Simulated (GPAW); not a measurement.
# BaTiO3 (R3m): the O K absorption edge

How does the O K edge of BaTiO3 (R3m) move when the bonds are compressed or stretched?

Program: GPAW 26.7.0. Level of theory: X-ray absorption from dipole matrix elements to empty bands, plane-wave PAW LDA. Results are calculated unless marked as measured.

**1. The starting structure**

Symmetry: R3m, No. 160, trigonal system. The conventional cell has a = 5.655 Å, b = 5.655 Å, c = 6.955 Å, α = 90.00°, β = 90.00°, γ = 120.00°. Nearest to Ba lie 12 O at 2.79 to 2.89 Å. Nearest to Ti lie 6 O at 1.87 to 2.14 Å. Nearest to O lie 2 Ti at 1.87 to 2.14 Å and 4 Ba at 2.79 to 2.89 Å. Farther neighbours and most contacts between anions are not listed.

Coordinates:

```cif
data_structure
_symmetry_space_group_name_H-M 'P 1'
_symmetry_Int_Tables_number 1
_cell_length_a 4.0042
_cell_length_b 4.0042
_cell_length_c 4.0042
_cell_angle_alpha 89.837
_cell_angle_beta 89.837
_cell_angle_gamma 89.837
_cell_volume 64.20
loop_
_atom_site_label
_atom_site_type_symbol
_atom_site_fract_x
_atom_site_fract_y
_atom_site_fract_z
_atom_site_occupancy
Ba1 Ba 0.00000 0.00000 0.00000 1
Ti2 Ti 0.48450 0.48450 0.48450 1
O3 O 0.50860 0.01750 0.50860 1
O4 O 0.01750 0.50860 0.50860 1
O5 O 0.50860 0.50860 0.01750 1
```

**2. Ground state of the crystal**

The ground state comes first: it tells whether the system has a gap, which decides how the excited electron is treated.

File scf.py:

```python
import numpy as np
from ase import Atoms
from ase.parallel import parprint, paropen
from gpaw import GPAW, PW, FermiDirac, Mixer, MixerDif, setup_paths
from gpaw.test import gen
setup_paths.insert(0, '.')
gen('O', name='nch1s', xcname='LDA', corehole=(1, 0, 0), write_xml=True)
from gpaw.mpi import world
world.barrier()

atoms = Atoms('BaTiO3',
    cell=[[2.82736661, 1.63238087, 2.31839349],
     [-2.82736661, 1.63238087, 2.31839349],
     [0, -3.26476174, 2.31839349]],
    scaled_positions=[[0, 0, 0],
     [0.4845, 0.4845, 0.4845],
     [0.5086, 0.0175, 0.5086],
     [0.0175, 0.5086, 0.5086],
     [0.5086, 0.5086, 0.0175]],
    pbc=True)
atoms.calc = calc = GPAW(legacy_gpaw=True, mode=PW(500, force_complex_dtype=True), xc='LDA', setups={2: 'nch1s'},
    kpts={'size': (6, 6, 6), 'gamma': True}, occupations=FermiDirac(0.05),
    charge=0, mixer=Mixer(0.1, 5, 50), maxiter=150,
    convergence={'density': 0.0001, 'eigenstates': 1e-6}, txt='scf.txt')
energy = atoms.get_potential_energy() + calc.get_reference_energy()
ef = calc.get_fermi_level()
out = dict(energy=energy, fermi=ef, forces=atoms.get_forces().tolist())
parprint(f'all-electron energy {energy:.4f} eV, Fermi level {ef:.4f} eV')
ev = np.array([[calc.get_eigenvalues(k, s) for k in range(len(calc.get_ibz_k_points()))] for s in range(calc.get_number_of_spins())])
out['homo'], out['lumo'], out['counts'] = ev[ev < ef].max(), ev[ev > ef].min(), sorted(set((ev < ef).sum((0, 2)).tolist()))
out['filled'] = (ev[:, 0] < ef).sum(1).tolist()
import json
with paropen('out.json', 'w') as f:
    json.dump(out, f)
```

Command:

```console
> OMP_NUM_THREADS=1 mpirun -n 4 gpaw python scf.py
```

Numbers of over 12 decimals in the logs are rounded to 6 here.

Log:

```text
Input parameters:
  convergence: {density: 0.0001,
                eigenstates: 1e-06}
  kpts: {gamma: True,
         size: (6, 6, 6)}
  maxiter: 150
  mixer: {backend: pulay,
          beta: 0.1,
          method: separate,
          nmaxold: 5,
          weight: 50}
  mode: {ecut: 500.0,
         force_complex_dtype: True,
         name: pw}
  occupations: {fixmagmom: False,
                name: fermi-dirac,
                width: 0.05}
  setups: {2: nch1s}

Initialize ...

[... PAW data sets ...]

Reference energy: -250365.446817  # eV

Spin-paired calculation

[... convergence settings ...]
Symmetries present (total): 1
  [... symmetry matrices ...]

216 k-points: 6 x 6 x 6 Monkhorst-Pack grid + [1/12,1/12,1/12]
112 k-points in the irreducible part of the Brillouin zone
       k-points in crystal coordinates                weights
   0:     0.00000000    0.00000000    0.00000000          1/216
   1:     0.00000000    0.00000000    0.16666667          2/216
   2:     0.00000000    0.00000000    0.33333333          2/216
   3:     0.00000000    0.00000000    0.50000000          1/216
   4:     0.00000000    0.16666667   -0.33333333          2/216
   5:     0.00000000    0.16666667   -0.16666667          2/216
   6:     0.00000000    0.16666667    0.00000000          2/216
   7:     0.00000000    0.16666667    0.16666667          2/216
   8:     0.00000000    0.16666667    0.33333333          2/216
   9:     0.00000000    0.16666667    0.50000000          2/216
          ...
 111:     0.50000000    0.50000000    0.50000000          1/216

Wave functions: Plane wave expansion
  Cutoff energy: 500.000 eV
  Number of coefficients (min, max): 1614, 1647
  Pulay-stress correction: 0.000000 eV/Ang^3 (de/decut=0.000000)
  Using FFTW library
  Wavefunction extrapolation:
    Improved wavefunction reuse through dual PAW basis

Occupation numbers: Fermi-Dirac:
  width: 0.0500  # eV

Eigensolver
   Davidson(niter=2)

Densities:
  Coarse grid: 21*21*21 grid
  Fine grid: 42*42*42 grid
  Total Charge: 0.000000

Density mixing:
  Method: separate
  Backend: pulay
  Linear mixing parameter: 0.1
  old densities: 5
  Width of damping distribution: 1.1
  Damping of long wavelength oscillations: 50

[... Hamiltonian set-up ...]
Number of atoms: 5
Number of atomic orbitals: 30
Number of bands in calculation: 28
Number of valence electrons: 40
Bands to converge: occupied

... initialized

Initializing position-dependent things.

Density initialized from atomic densities
Creating initial wave functions:
  28 bands from LCAO basis set

           Ti
       O      O

           Ba

Atomic positions and initial magnetic moments

Positions:
   0 Ba     0.000000    0.000000    0.000000    ( 0.0000,  0.0000,  0.0000)
   1 Ti    -0.000000   -0.000000    3.369785    ( 0.0000,  0.0000,  0.0000)
   2 O      1.388520   -0.801662    2.398842    ( 0.0000,  0.0000,  0.0000)
   3 O     -1.388520   -0.801662    2.398842    ( 0.0000,  0.0000,  0.0000)
   4 O     -0.000000    1.603324    2.398842    ( 0.0000,  0.0000,  0.0000)

Unit cell:
           periodic     x           y           z      points  spacing
  1. axis:    yes    2.827367    1.632381    2.318393    21     0.1907
  2. axis:    yes   -2.827367    1.632381    2.318393    21     0.1907
  3. axis:    yes    0.000000   -3.264762    2.318393    21     0.1907

  Lengths:   4.004200   4.004200   4.004200
  Angles:   89.837000  89.837000  89.837000

Effective grid spacing dv^(1/3) = 0.1907

iter:   1   -47.233853
iter:   2   -44.343039   -0.85  -0.96
iter:   3   -42.578746   -1.00  -1.10
iter:   4   -42.552255   -2.26  -1.45
iter:   5   -42.570337   -2.08  -1.46
iter:   6   -42.592189   -1.75  -1.79
iter:   7   -42.458087   -2.13  -1.78
iter:   8   -42.439780   -3.56  -2.22
iter:   9   -42.439273c  -3.50  -2.79
iter:  10   -42.439469c  -4.35  -2.93
iter:  11   -42.438791c  -4.24  -2.88
iter:  12   -42.438717c  -5.68  -3.42
iter:  13   -42.438714c  -6.82c -3.71
iter:  14   -42.438711c  -6.84c -3.77
iter:  15   -42.438709c  -6.68c -3.86
iter:  16   -42.438709c  -7.67c -4.19c

Converged after 16 iterations.

Dipole moment: (-0.000000, 0.000001, -4.350479) |e|*Ang

Energy contributions relative to reference atoms: (reference = -250365.446817)

Kinetic:        +33.038422
Potential:      -34.515763
External:        +0.000000
XC:             -41.118042
Entropy (-ST):   -0.000000
Local:           +0.156674
SIC:             +0.000000
--------------------------
Free energy:    -42.438709
Extrapolated:   -42.438709

Showing only first 2 kpts
 Kpt  Band  Eigenvalues  Occupancy
  0    18      6.84830    2.00000
  0    19      6.84830    2.00000
  0    20      9.56457    0.00000
  0    21      9.56462    0.00000

  1    18      6.73378    2.00000
  1    19      6.74784    2.00000
  1    20      9.61553    0.00000
  1    21      9.95285    0.00000

Fermi level: 8.49650

Gap: 2.335 eV
Transition (v -> c):
  (s=0, k=111, n=19, [0.50, 0.50, 0.50]) -> (s=0, k=0, n=20, [0.00, 0.00, 0.00])
Direct/indirect transitions are different
Direct gap: 2.716 eV
Transition at: (s=0, k=0, n=19, [0.00, 0.00, 0.00])

Forces in eV/Ang:
  0 Ba    0.00000   -0.00000   -0.15700
  1 Ti    0.00000    0.00000    0.09271
  2 O     0.04147   -0.02393    0.03335
  3 O    -0.04147   -0.02393    0.03335
  4 O     0.00000    0.04765    0.03317
Scalar-relativistic atomic LDA calculation for O (Oxygen, Z=8)
Core hole in 1s state (1s occupation: 2.0)
300 radial gridpoints.
|------------------------------------------------|
|------------------------------------------------|
[... the atom generator's iteration count ...]

Energy contributions:
-------------------------
Kinetic:      +74.266897
XC:            -7.772280
Potential:   -141.018865
-------------------------
Total:        -74.524248

state      eigenvalue         ekin         rmax
-----------------------------------------------
1s^2.0 :   -18.772897    28.821965        0.130
2s^2.0 :    -0.872866     3.204810        0.874
2p^4.0 :    -0.337925     2.553337        0.813
-----------------------------------------------
(units: Bohr and Hartree)

Generating PAW setup
Kinetic energy of the core from tauc = 57.689706
Cutoffs:
rc(s)=1.300
rc(p)=1.130
rc(d)=1.170
rc(vbar)=1.300
rc(comp)=1.260
rc(nct)=1.300

Kinetic energy of the core states: 57.643930
Charge: 0.0
Core electrons: 2.0
Valence electrons: 6.0
Pseudo-core charge: 0.000776
Shape function alpha=6.299
Pseudo-electron charge 5.666261
state    eigenvalue         norm
--------------------------------
2s(2) :    -0.872866     1.079797
*s    :     0.127134
2p(4) :    -0.337925     0.876472
*p    :     0.662075
*d    :     0.000000
--------------------------------

Diagonalizing with gridspacing h=0.050

state   all-electron     PAW
-------------------------------
2s:      -0.872866    -0.873954
2p:      -0.337925    -0.341740
*d:                    0.050276
*f:                    0.077289
-------------------------------
all-electron energy -250407.8855 eV, Fermi level 8.4965 eV
```

The job ended after 25 s (4 MPI ranks of Intel Xeon Platinum 8488C (Sapphire Rapids), shared host; peak memory 0.22 GiB; 97 s of CPU time).

The mesh shows a gap of 2.33 eV, so the hole is first treated in a charged cell, without the excited electron.

**3. Reference energy of the supercell**

The photon energy needs a difference of total energies, so the cell and mesh of the coming hole run are first run without a hole.

scf.py, as its differences from that of step 2:

```diff
@@ -10,14 +10,19 @@
 
-atoms = Atoms('BaTiO3',
-    cell=[[2.82736661, 1.63238087, 2.31839349],
-     [-2.82736661, 1.63238087, 2.31839349],
-     [0, -3.26476174, 2.31839349]],
+atoms = Atoms('Ba2Ti2O6',
+    cell=[[-2.82736661, 4.89714262, 0],
+     [2.82736661, 4.89714262, 0],
+     [0, -3.26476174, -4.63678699]],
     scaled_positions=[[0, 0, 0],
-     [0.4845, 0.4845, 0.4845],
-     [0.5086, 0.0175, 0.5086],
-     [0.0175, 0.5086, 0.5086],
-     [0.5086, 0.5086, 0.0175]],
+     [0.5, 0.5, 0.5],
+     [0.75775, 0.75775, 0.27325],
+     [0.25775, 0.25775, 0.77325],
+     [0.50015, 0.99125, 0.48265],
+     [0.00015, 0.49125, 0.98265],
+     [0.99125, 0.50015, 0.48265],
+     [0.49125, 0.00015, 0.98265],
+     [0.99125, 0.99125, 0.48265],
+     [0.49125, 0.49125, 0.98265]],
     pbc=True)
-atoms.calc = calc = GPAW(legacy_gpaw=True, mode=PW(500, force_complex_dtype=True), xc='LDA', setups={2: 'nch1s'},
-    kpts={'size': (6, 6, 6), 'gamma': True}, occupations=FermiDirac(0.05),
+atoms.calc = calc = GPAW(legacy_gpaw=True, mode=PW(500, force_complex_dtype=True), xc='LDA', setups={4: 'nch1s'},
+    kpts={'size': (4, 4, 4), 'gamma': True}, occupations=FermiDirac(0.02),
     charge=0, mixer=Mixer(0.1, 5, 50), maxiter=150,
```

Log:

```text
Input parameters:
  convergence: {density: 0.0001,
                eigenstates: 1e-06}
  kpts: {gamma: True,
         size: (4, 4, 4)}
  maxiter: 150
  mixer: {backend: pulay,
          beta: 0.1,
          method: separate,
          nmaxold: 5,
          weight: 50}
  mode: {ecut: 500.0,
         force_complex_dtype: True,
         name: pw}
  occupations: {fixmagmom: False,
                name: fermi-dirac,
[...]
2s(2) :    -0.872866     1.079797
*s    :     0.127134
2p(4) :    -0.337925     0.876472
*p    :     0.662075
*d    :     0.000000
--------------------------------

Diagonalizing with gridspacing h=0.050

state   all-electron     PAW
-------------------------------
2s:      -0.872866    -0.873954
2p:      -0.337925    -0.341740
*d:                    0.050276
*f:                    0.077289
-------------------------------
all-electron energy -500815.7755 eV, Fermi level 8.0247 eV
[key lines of the parts left out:]
Converged after 15 iterations.
Dipole moment: (-0.000000, 0.366851, -10.298100) |e|*Ang
Free energy:    -84.881840
Fermi level: 8.02468
```

The job ended after 33 s (4 MPI ranks; peak memory 0.28 GiB; 2.2 min of CPU time).

Reference energy: -500815.775 eV with the cores included.

(Continued in part 2 of 3.)

[Banner, clock and machine lines of the logs are left out without a mark of their own.]

[Logs are printed without paths, hosts, clocks, repeated set-up lines and the standing remarks that a program may print on its own settings, such as how far it seeks lower states.]

[Hosts, paths, dates, database ids (printed as entryN), source tags and the programs' standing remarks are cut or masked in the printed files.]

[Lists of maxima count a maximum above −3 eV only where it reaches 4 % of the highest in the window and stands out from its surroundings by 2 % of it (1.5 % where it reaches 55 %); shoulders and weaker maxima are passed over, and of the rest the first, up to two pre-edge ones and the few strongest are named.]
